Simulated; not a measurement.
Entries from a set of simulations; values are calculated unless marked as measured.

## SiC (F-43m):V_Si (0), core-level shifts

The cell holds 63 atoms: 31 Si and 32 C. Its edges and angles: a = 8.759 Å, b = 8.759 Å, c = 8.759 Å, α = 90.0°, β = 90.0°, γ = 90.0°. It derives from SiC (space group F-43m). Nearest the centre at fractional (0.500, 0.500, 0.500): C46 at 2.10 Å, C53 at 2.11 Å, C8 at 2.11 Å, C31 at 2.12 Å, Si44 at 3.08 Å, Si51 at 3.09 Å, Si58 at 3.09 Å, Si34 at 3.09 Å.

- method: plane-wave PAW DFT, PBE; core-level binding energies by total-energy differences with a full core hole, atom by atom
- program: unnamed code
- settings: cutoff 420 eV, 1×1×1 k-mesh, smearing width 0.01 eV, host energy dense -443.58 eV/atom, host miss at planned k 0.0640589 eV/atom, planned k 1x1x1 Gamma-centred, labelled Si_a: 0, C_b: 21, C_c: 45, Si_d: 43, C_e: 61, Si_f: 24, C_g: 46, PAW set soft 2, cell from the host's, relaxed in a run of its own
- cost: 1 run, 72 s in all on 4 threads of Arm Neoverse V2, shared host (the runs of this entry)
- notes: In doubt: the core-hole state may not be the lowest, which bears on core levels. The run is spin-polarised, with a total moment of 2.00 μB a cell (absolute 2.73). One k-point samples the zone, so gaps and level spacings can miss the band edges. Keep in mind: sampling at the zone centre alone can move energies of charged and open-shell states by tenths of an eV or more in cells of this size; the images are only 8.8 Å apart; PBE makes the gap too small and tends to spread out bound carriers.
- shift of C 1s on C46, 2.1 Å from the centre: -0.81 eV
- shift of Si 2p on Si44, 3.1 Å from the centre: -0.19 eV
- shift of C 1s on C47, 4.8 Å from the centre: -0.06 eV
- shift of Si 2p on Si25, 4.4 Å from the centre: +0.05 eV

The largest shift is -0.81 eV, on C46: a lower binding energy, as for an atom that has gained charge or whose hole is screened by the defect's electrons. Total-energy differences hold the final-state screening. The far atom is only some ångströms off, so it stands for the bulk roughly; holes see their images.

[Hosts, paths, dates, database ids (printed as entryN), source tags and the programs' standing remarks are cut or masked in the printed files.]
